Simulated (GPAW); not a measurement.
# Work function of 1T-CrSeTe monolayer at several levels

Wanted: work functions and dipole of 1T-CrSeTe monolayer, with the cost of each level.

Calculated with GPAW 26.7.0; GPAW, PAW setups; layer in a repeated cell with vacuum, relaxation of atoms and in-plane cell, in the first sound run; inputs show where later runs differ.

Most raw output is cut from this account.

### 1. Set-up

The cell holds 3 atoms: 1 Te, 1 Cr and 1 Se. Cell: a = 3.450 Å, b = 3.450 Å, c = 17.212 Å, α = 90.0°, β = 90.0°, γ = 120.0°. Vacuum lies along c.

### 2. Relaxing the atoms

The atoms are relaxed first, since the surface dipole, and with it the work function, follows the positions of the outer layers.

File run.py:

```python
import json
import numpy as np
from ase import Atoms
from ase.filters import FrechetCellFilter
from ase.optimize import BFGS
from gpaw import GPAW, PW

slab = Atoms(
    ['Te', 'Cr', 'Se'],
    positions=[
        [1.72500, 0.99593, 7.00000],
        [0.00000, 0.00000, 8.74937],
        [-0.00000, 1.99186, 10.21168]],
    cell=[[3.45, 0.0, 0.0], [-1.725, 2.98779, 0.0], [0.0, 0.0, 17.2117]],
    pbc=[True, True, True],
    magmoms=[0.0, 3.0, 0.0])

slab.calc = GPAW(mode=PW(600), xc='PBE', kpts={'size': (9, 9, 1), 'gamma': True},
                 occupations={'name': 'fermi-dirac', 'width': 0.05}, nbands='160%',
                 convergence={'density': 1e-05}, maxiter=200,
                 symmetry={'tolerance': 1e-3}, txt='slab.txt')
result = {}
# The in-plane cell is free; stress needs a cell that repeats along all three vectors
path = []
opt = BFGS(FrechetCellFilter(slab, mask=[1, 1, 0, 0, 0, 1]), maxstep=0.2)
opt.attach(lambda: path.append((slab.get_potential_energy(), slab.positions.tolist(), slab.get_forces().tolist())))
result['relaxed'] = bool(opt.run(fmax=0.02, steps=45))
result['path'] = path
result['cell'] = slab.cell.tolist()
print('in-plane lattice', slab.cell.cellpar().round(4)[[0, 1, 5]])
energy = slab.get_potential_energy()
fermi = slab.calc.get_fermi_level()
v = slab.calc.get_electrostatic_potential().mean((0, 1)) - fermi
n = slab.calc.get_pseudo_density().mean((0, 1))
L = slab.cell[2, 2]
z = np.arange(len(v)) * L / len(v)
low, high = slab.positions[:, 2].min(), slab.positions[:, 2].max()
below, above = np.interp([low - 4.8, high + 4.8], z, v)
slopes = [np.interp(x, z, np.gradient(v, z)) for x in (low - 4.8, high + 4.8)]
eps = np.array([[slab.calc.get_eigenvalues(k, s) for k in range(len(slab.calc.get_ibz_k_points()))]
                for s in range(slab.calc.get_number_of_spins())]) - fermi
top, bottom = eps[eps < 0].max(), eps[eps > 0].min()
dipole = slab.get_dipole_moment()[2]
print(f'energy {energy:.4f} eV, Fermi level {fermi:.4f} eV, dipole {dipole:.5f} e A')
print(f'potential 4.8 A off the faces, from the Fermi level: lower {below:.4f} eV, upper {above:.4f} eV')
print(f'slope of the potential there: lower {slopes[0]:.5f}, upper {slopes[1]:.5f} eV/A')
print(f'nearest levels on the mesh: {top:.4f} and {bottom:.4f} eV')
print('magnetic moment', round(slab.get_magnetic_moment(), 3))
result.update(energy=energy, fermi=fermi, dipole=dipole, below=below, above=above, slopes=slopes, edges=[top, bottom],
              z=z.tolist(), v=v.tolist(), n=n.tolist(), positions=slab.positions.tolist(),
              forces=slab.get_forces(apply_constraint=False).tolist(), moments=slab.get_magnetic_moments().tolist())
json.dump(result, open('result.json', 'w'))
```

On the command line:

```bash
OMP_NUM_THREADS=1 OPENBLAS_NUM_THREADS=1 python run.py
```

The job ended after 3.5 min (1 thread of AMD EPYC 9B45 (Zen 5), shared host; peak memory 0.54 GiB).

This step gave:

| Item | Value |
| --- | --- |
| dipole along the normal | -0.03748 e·Å |
| levels nearest the Fermi level on the mesh | -0.05645, 0.002471 eV from the Fermi level |
| site moments | -0.1163, 2.566, -0.1083 μB |
| sum of the site moments | 2.341 μB |

The electrostatic potential energy of an electron (without an applied field's), less the Fermi level, planar mean by z:

z (Å), electrostatic potential energy of an electron (without an applied field's), less the Fermi level, planar mean (eV) and a bar from the least value:
```
        0        5.2 ##############################
        1        5.2 ##############################
        2        5.1 ##############################
        3        5.1 ##############################
        4        5.0 ##############################
        5        4.8 #############################
        6        0.7 #########################
        7      -20.3 
        8       -2.3 #####################
        9       -9.9 ############
       10      -15.3 ######
       11        1.5 #########################
       12        5.2 ##############################
       13        5.3 ##############################
       14        5.3 ##############################
       15        5.3 ##############################
       16        5.3 ##############################
       17        5.2 ##############################
```

The pseudo valence density, planar mean by z:

z (Å), pseudo valence density, planar mean (e/Å³) and a bar from the least value:
```
     0.00      0.000 
     0.53      0.000 
     0.88      0.000 
     1.41      0.000 
     1.76      0.000 
     2.28      0.000 
     2.81      0.000 
     3.16      0.000 
     3.69      0.000 
     4.22      0.001 
     4.57      0.003 
     5.09      0.015 #
     5.44      0.040 ###
     5.97      0.150 ##########
     6.50      0.294 ###################
     6.85      0.127 ########
     7.38      0.309 ####################
     7.90      0.282 ##################
     8.25      0.281 ##################
     8.78      0.465 ##############################
     9.13      0.417 ###########################
     9.66      0.432 ############################
    10.19      0.199 #############
    10.54      0.340 ######################
    11.06      0.148 ##########
    11.59      0.034 ##
    11.94      0.012 #
    12.47      0.002 
    12.82      0.001 
    13.35      0.000 
    13.87      0.000 
    14.23      0.000 
    14.75      0.000 
    15.28      0.000 
    15.63      0.000 
    16.16      0.000 
    16.51      0.000 
    17.04      0.000
```

Site moment by atom:

| atom | site moment (μB) |
| --- | --- |
| Te1 | -0.12 |
| Cr2 | 2.57 |
| Se3 | -0.11 |

The relaxation lowered the energy of the cell by 0.110 eV (energies extrapolated to zero smearing; the optimiser's log prints free energies). The largest force left on a free atom is 0.0091 eV/Å.

### 3. The slab's potential

The work function is the vacuum plateau of the electrostatic potential less the Fermi level; a dipole layer lets the two faces have plateaus of their own.

This step: GPAW, PAW setups; slab in vacuum (GPAW 26.7.0).

run.py: that of step 2 with these lines changed.

```diff
@@ -3,4 +3,2 @@
 from ase import Atoms
-from ase.filters import FrechetCellFilter
-from ase.optimize import BFGS
 from gpaw import GPAW, PW
@@ -10,22 +8,15 @@
     positions=[
-        [1.72500, 0.99593, 7.00000],
-        [0.00000, 0.00000, 8.74937],
-        [-0.00000, 1.99186, 10.21168]],
-    cell=[[3.45, 0.0, 0.0], [-1.725, 2.98779, 0.0], [0.0, 0.0, 17.2117]],
-    pbc=[True, True, True],
+        [1.77613, 1.02545, 7.00000],
+        [-0.00000, 0.00000, 8.84632],
+        [0.00000, 2.05090, 10.19538]],
+    cell=[[3.55226, -0.0, 0.0], [-1.77613, 3.07635, 0.0], [0.0, 0.0, 17.1954]],
+    pbc=[True, True, False],
     magmoms=[0.0, 3.0, 0.0])
 
-slab.calc = GPAW(mode=PW(600), xc='PBE', kpts={'size': (9, 9, 1), 'gamma': True},
+slab.calc = GPAW(mode=PW(400), xc='PBE', kpts={'size': (9, 9, 1), 'gamma': True},
                  occupations={'name': 'fermi-dirac', 'width': 0.05}, nbands='160%',
                  convergence={'density': 1e-05}, maxiter=200,
+                 poissonsolver={'dipolelayer': 'xy'},
                  symmetry={'tolerance': 1e-3}, txt='slab.txt')
 result = {}
-# The in-plane cell is free; stress needs a cell that repeats along all three vectors
-path = []
-opt = BFGS(FrechetCellFilter(slab, mask=[1, 1, 0, 0, 0, 1]), maxstep=0.2)
-opt.attach(lambda: path.append((slab.get_potential_energy(), slab.positions.tolist(), slab.get_forces().tolist())))
-result['relaxed'] = bool(opt.run(fmax=0.02, steps=45))
-result['path'] = path
-result['cell'] = slab.cell.tolist()
-print('in-plane lattice', slab.cell.cellpar().round(4)[[0, 1, 5]])
 energy = slab.get_potential_energy()
```

Elapsed: 19 s, on 1 thread; peak memory 0.22 GiB.

Numbers from this step:

- dipole along the normal: -0.02522 e·Å
- levels nearest the Fermi level on the mesh: -0.05574, 0.003150 eV from the Fermi level
- upper work function: 5.420 eV
- lower work function: 5.004 eV
- site moments: -0.1164, 2.563, -0.1084 μB
- sum of the site moments: 2.338 μB

Electrostatic potential energy of an electron (without an applied field's), less the Fermi level, planar mean against z:

| z (Å) | electrostatic potential energy of an electron (without an applied field's), less the Fermi level, planar mean (eV) |
| --- | --- |
| 0.0 | 5.21 |
| 0.5 | 5.00 |
| 1.0 | 5.00 |
| 1.5 | 5.00 |
| 2.0 | 5.00 |
| 2.5 | 5.00 |
| 3.0 | 5.00 |
| 3.5 | 5.00 |
| 4.0 | 4.99 |
| 4.5 | 4.94 |
| 5.0 | 4.76 |
| 5.5 | 4.00 |
| 6.0 | 1.01 |
| 6.5 | -8.89 |
| 7.0 | -20.3 |
| 7.5 | -9.58 |
| 8.0 | -2.42 |
| 8.5 | -7.02 |
| 9.0 | -10.1 |
| 9.5 | -5.94 |
| 10.0 | -14.7 |
| 10.5 | -10.3 |
| 11.0 | 1.16 |
| 11.5 | 4.47 |
| 12.0 | 5.21 |
| 12.5 | 5.37 |
| 13.0 | 5.41 |
| 13.5 | 5.42 |
| 14.0 | 5.42 |
| 14.5 | 5.42 |
| 15.0 | 5.42 |
| 15.5 | 5.42 |
| 16.0 | 5.42 |
| 16.5 | 5.42 |
| 17.0 | 5.33 |

Pseudo valence density, planar mean against z:

| z (Å) | pseudo valence density, planar mean (e/Å³) |
| --- | --- |
| 0.00 | 0 |
| 0.43 | 5.1e-7 |
| 0.86 | 7.8e-7 |
| 1.29 | 1.2e-6 |
| 1.93 | 9.8e-7 |
| 2.36 | 5.5e-6 |
| 2.79 | 2.1e-5 |
| 3.22 | 7.2e-5 |
| 3.65 | 2.4e-4 |
| 4.08 | 8.1e-4 |
| 4.51 | 0.00272 |
| 4.94 | 0.00916 |
| 5.59 | 0.0544 |
| 6.02 | 0.157 |
| 6.45 | 0.295 |
| 6.88 | 0.126 |
| 7.31 | 0.259 |
| 7.74 | 0.317 |
| 8.17 | 0.271 |
| 8.81 | 0.466 |
| 9.24 | 0.402 |
| 9.67 | 0.431 |
| 10.10 | 0.237 |
| 10.53 | 0.336 |
| 10.96 | 0.202 |
| 11.39 | 0.0654 |
| 12.04 | 0.00939 |
| 12.47 | 0.00254 |
| 12.90 | 7.0e-4 |
| 13.33 | 1.9e-4 |
| 13.76 | 5.3e-5 |
| 14.19 | 1.4e-5 |
| 14.62 | 3.5e-6 |
| 15.05 | 5.4e-7 |
| 15.69 | 7.7e-7 |
| 16.12 | 0 |
| 16.55 | 0 |
| 16.98 | 0 |

The potential is flat to 2.6e-4 eV/Å where it is read, so the vacuum is wide enough.

### 4. Self-consistent run: xc = "LDA"

The same geometry under LDA, to see how far the functional moves the levels against the vacuum.

run.py: that of step 3 with these lines changed.

```diff
@@ -15,3 +15,3 @@
 
-slab.calc = GPAW(mode=PW(400), xc='PBE', kpts={'size': (9, 9, 1), 'gamma': True},
+slab.calc = GPAW(mode=PW(400), xc='LDA', kpts={'size': (9, 9, 1), 'gamma': True},
                  occupations={'name': 'fermi-dirac', 'width': 0.05}, nbands='160%',
```

Elapsed: 20 s, on 1 thread; peak memory 0.22 GiB.

Numbers from this step:

```
dipole along the normal                    : -0.02004 e·Å
levels nearest the Fermi level on the mesh : -0.01292, 0.001298 eV from the Fermi level
upper work function                        : 5.562 eV
lower work function                        : 5.231 eV
site moments                               : -0.1184, 2.435, -0.09437 μB
sum of the site moments                    : 2.223 μB
```

The electrostatic potential energy of an electron (without an applied field's), less the Fermi level, planar mean by z:

| z (Å) | electrostatic potential energy of an electron (without an applied field's), less the Fermi level, planar mean (eV) |
| --- | --- |
| 0 | 5.40 |
| 1 | 5.23 |
| 2 | 5.23 |
| 3 | 5.23 |
| 4 | 5.22 |
| 5 | 4.99 |
| 6 | 1.25 |
| 7 | -20.0 |
| 8 | -2.07 |
| 9 | -9.85 |
| 10 | -14.5 |
| 11 | 1.33 |
| 12 | 5.36 |
| 13 | 5.55 |
| 14 | 5.56 |
| 15 | 5.56 |
| 16 | 5.56 |
| 17 | 5.49 |

The pseudo valence density, planar mean oscillates, so the rows of the table below give means over windows of 1 Å about each position, cut where the curve ends. Its maxima inside the range that stand out by 2 % of the span (Å: e/Å³): 6.4: 0.296, 7.5: 0.340, 8.8: 0.464, 9.7: 0.433, 10.5: 0.337. Its minima: 7.1: 0.120, 8.2: 0.272, 9.2: 0.402, 10.3: 0.230.

The pseudo valence density, planar mean by z; means over each step:

z (Å), pseudo valence density, planar mean (e/Å³) and a bar:
```
        2      0.000 
        3      0.000 
        4      0.001 
        5      0.016 #
        6      0.160 ###########
        7      0.210 ###############
        8      0.303 ######################
        9      0.419 ##############################
       10      0.331 ########################
       11      0.191 ##############
       12      0.016 #
       13      0.001 
       14      0.000
```

Site moment by atom:

| atom | site moment (μB) |
| --- | --- |
| Te1 | -0.12 |
| Cr2 | 2.44 |
| Se3 | -0.09 |

Force by atom:

| atom | x (eV/Å) | y (eV/Å) | z (eV/Å) | size |
| --- | --- | --- | --- | --- |
| Te1 | 0.000 | 0.000 | 0.696 | 0.696 |
| Cr2 | 0.000 | 0.000 | 0.111 | 0.111 |
| Se3 | 0.000 | 0.000 | -0.808 | 0.808 |

The upper face's work function is 5.562 eV, against 5.420 eV in the first plane-wave PBE run at this geometry.

### 5. Self-consistent run: xc = "RPBE"

The same geometry under RPBE, to see how far the functional moves the levels against the vacuum.

run.py: that of step 4 with these lines changed.

```diff
@@ -15,3 +15,3 @@
 
-slab.calc = GPAW(mode=PW(400), xc='LDA', kpts={'size': (9, 9, 1), 'gamma': True},
+slab.calc = GPAW(mode=PW(400), xc='RPBE', kpts={'size': (9, 9, 1), 'gamma': True},
                  occupations={'name': 'fermi-dirac', 'width': 0.05}, nbands='160%',
```

Run time: 18 s. Hardware: 1 thread; peak memory 0.22 GiB.

Numbers from this step:

| Item | Value |
| --- | --- |
| dipole along the normal | -0.02691 e·Å |
| levels nearest the Fermi level on the mesh | -0.01310, 0.07629 eV from the Fermi level |
| upper work function | 5.355 eV |
| lower work function | 4.911 eV |
| site moments | -0.1205, 2.613, -0.1180 μB |
| sum of the site moments | 2.374 μB |

The electrostatic potential energy of an electron (without an applied field's), less the Fermi level, planar mean by z:

| z (Å) | electrostatic potential energy of an electron (without an applied field's), less the Fermi level, planar mean (eV) |
| --- | --- |
| 0 | 5.13 |
| 1 | 4.91 |
| 2 | 4.91 |
| 3 | 4.91 |
| 4 | 4.89 |
| 5 | 4.66 |
| 6 | 0.920 |
| 7 | -20.4 |
| 8 | -2.53 |
| 9 | -10.2 |
| 10 | -14.8 |
| 11 | 1.09 |
| 12 | 5.14 |
| 13 | 5.34 |
| 14 | 5.35 |
| 15 | 5.36 |
| 16 | 5.36 |
| 17 | 5.26 |

The upper face's work function is 5.355 eV, against 5.420 eV in the first plane-wave PBE run at this geometry.

### 6. OptPBE vdW: xc = "optPBE-vdW"

The same geometry under optPBE-vdW, to see how far the functional moves the levels against the vacuum (the van der Waals functionals take revPBE setups).

run.py: that of step 5 with these lines changed.

```diff
@@ -15,3 +15,3 @@
 
-slab.calc = GPAW(mode=PW(400), xc='RPBE', kpts={'size': (9, 9, 1), 'gamma': True},
+slab.calc = GPAW(mode=PW(400), xc='optPBE-vdW', kpts={'size': (9, 9, 1), 'gamma': True},
                  occupations={'name': 'fermi-dirac', 'width': 0.05}, nbands='160%',
```

Run time: 25 s. Hardware: 1 thread; peak memory 0.37 GiB.

Numbers from this step:

* dipole along the normal: -0.02550 e·Å
* levels nearest the Fermi level on the mesh: -0.05327, 0.008806 eV from the Fermi level
* upper work function: 5.637 eV
* lower work function: 5.216 eV
* site moments: -0.1171, 2.560, -0.1054 μB
* sum of the site moments: 2.338 μB

Electrostatic potential energy of an electron (without an applied field's), less the Fermi level, planar mean against z:

z (Å), electrostatic potential energy of an electron (without an applied field's), less the Fermi level, planar mean (eV) and a bar from the least value:
```
      0.0        5.4 ##############################
      0.5        5.2 ##############################
      1.0        5.2 ##############################
      1.5        5.2 ##############################
      2.0        5.2 ##############################
      2.5        5.2 ##############################
      3.0        5.2 ##############################
      3.5        5.2 ##############################
      4.0        5.2 #############################
      4.5        5.1 #############################
      5.0        4.9 #############################
      5.5        4.1 ############################
      6.0        1.1 #########################
      6.5       -8.8 #############
      7.0      -20.3 
      7.5       -9.6 ############
      8.0       -2.4 #####################
      8.5       -7.0 ###############
      9.0      -10.1 ############
      9.5       -5.9 #################
     10.0      -14.7 ######
     10.5      -10.3 ############
     11.0        1.2 #########################
     11.5        4.6 #############################
     12.0        5.4 ##############################
     12.5        5.6 ##############################
     13.0        5.6 ##############################
     13.5        5.6 ##############################
     14.0        5.6 ##############################
     14.5        5.6 ##############################
     15.0        5.6 ##############################
     15.5        5.6 ##############################
     16.0        5.6 ##############################
     16.5        5.6 ##############################
     17.0        5.5 ##############################
```

The upper face's work function is 5.637 eV, against 5.420 eV in the first plane-wave PBE run at this geometry.

### 7. Self-consistent run: xc = "revPBE"

The same geometry under revPBE, to see how far the functional moves the levels against the vacuum.

run.py: that of step 6 with these lines changed.

```diff
@@ -15,3 +15,3 @@
 
-slab.calc = GPAW(mode=PW(400), xc='optPBE-vdW', kpts={'size': (9, 9, 1), 'gamma': True},
+slab.calc = GPAW(mode=PW(400), xc='revPBE', kpts={'size': (9, 9, 1), 'gamma': True},
                  occupations={'name': 'fermi-dirac', 'width': 0.05}, nbands='160%',
```

Elapsed: 18 s, on 1 thread; peak memory 0.22 GiB.

Numbers from this step:

```yaml
dipole_along_the_normal: -0.02629 e·Å
levels_nearest_the_fermi_level_on_the_mesh: -0.009539, 0.07972 eV from the Fermi level
upper_work_function: 5.347 eV
lower_work_function: 4.913 eV
site_moments: -0.1195, 2.601, -0.1157 μB
sum_of_the_site_moments: 2.366 μB
```

Table of electrostatic potential energy of an electron (without an applied field's), less the Fermi level, planar mean by z:

| z (Å) | electrostatic potential energy of an electron (without an applied field's), less the Fermi level, planar mean (eV) |
| --- | --- |
| 0 | 5.13 |
| 1 | 4.91 |
| 2 | 4.91 |
| 3 | 4.91 |
| 4 | 4.90 |
| 5 | 4.67 |
| 6 | 0.942 |
| 7 | -20.4 |
| 8 | -2.50 |
| 9 | -10.2 |
| 10 | -14.8 |
| 11 | 1.11 |
| 12 | 5.14 |
| 13 | 5.34 |
| 14 | 5.35 |
| 15 | 5.35 |
| 16 | 5.35 |
| 17 | 5.25 |

The upper face's work function is 5.347 eV, against 5.420 eV in the first plane-wave PBE run at this geometry.

### 8. Self-consistent run: xc = "vdW-DF2"

The same geometry under vdW-DF2, to see how far the functional moves the levels against the vacuum (the van der Waals functionals take revPBE setups).

run.py: that of step 7 with these lines changed.

```diff
@@ -15,3 +15,3 @@
 
-slab.calc = GPAW(mode=PW(400), xc='revPBE', kpts={'size': (9, 9, 1), 'gamma': True},
+slab.calc = GPAW(mode=PW(400), xc='vdW-DF2', kpts={'size': (9, 9, 1), 'gamma': True},
                  occupations={'name': 'fermi-dirac', 'width': 0.05}, nbands='160%',
```

Run time: 24 s. Hardware: 1 thread; peak memory 0.37 GiB.

Numbers from this step:

* dipole along the normal: -0.02533 e·Å
* levels nearest the Fermi level on the mesh: -0.03394, 0.02862 eV from the Fermi level
* upper work function: 5.758 eV
* lower work function: 5.340 eV
* site moments: -0.1021, 2.483, -0.08430 μB
* sum of the site moments: 2.297 μB

The upper face's work function is 5.758 eV, against 5.420 eV in the first plane-wave PBE run at this geometry.

(Part 1 of 2 ends here.)

[Logs are printed without paths, hosts, clocks, repeated set-up lines and the standing remarks that a program may print on its own settings, such as how far it seeks lower states.]

[Hosts, paths, dates, database ids (printed as entryN), source tags and the programs' standing remarks are cut or masked in the printed files.]
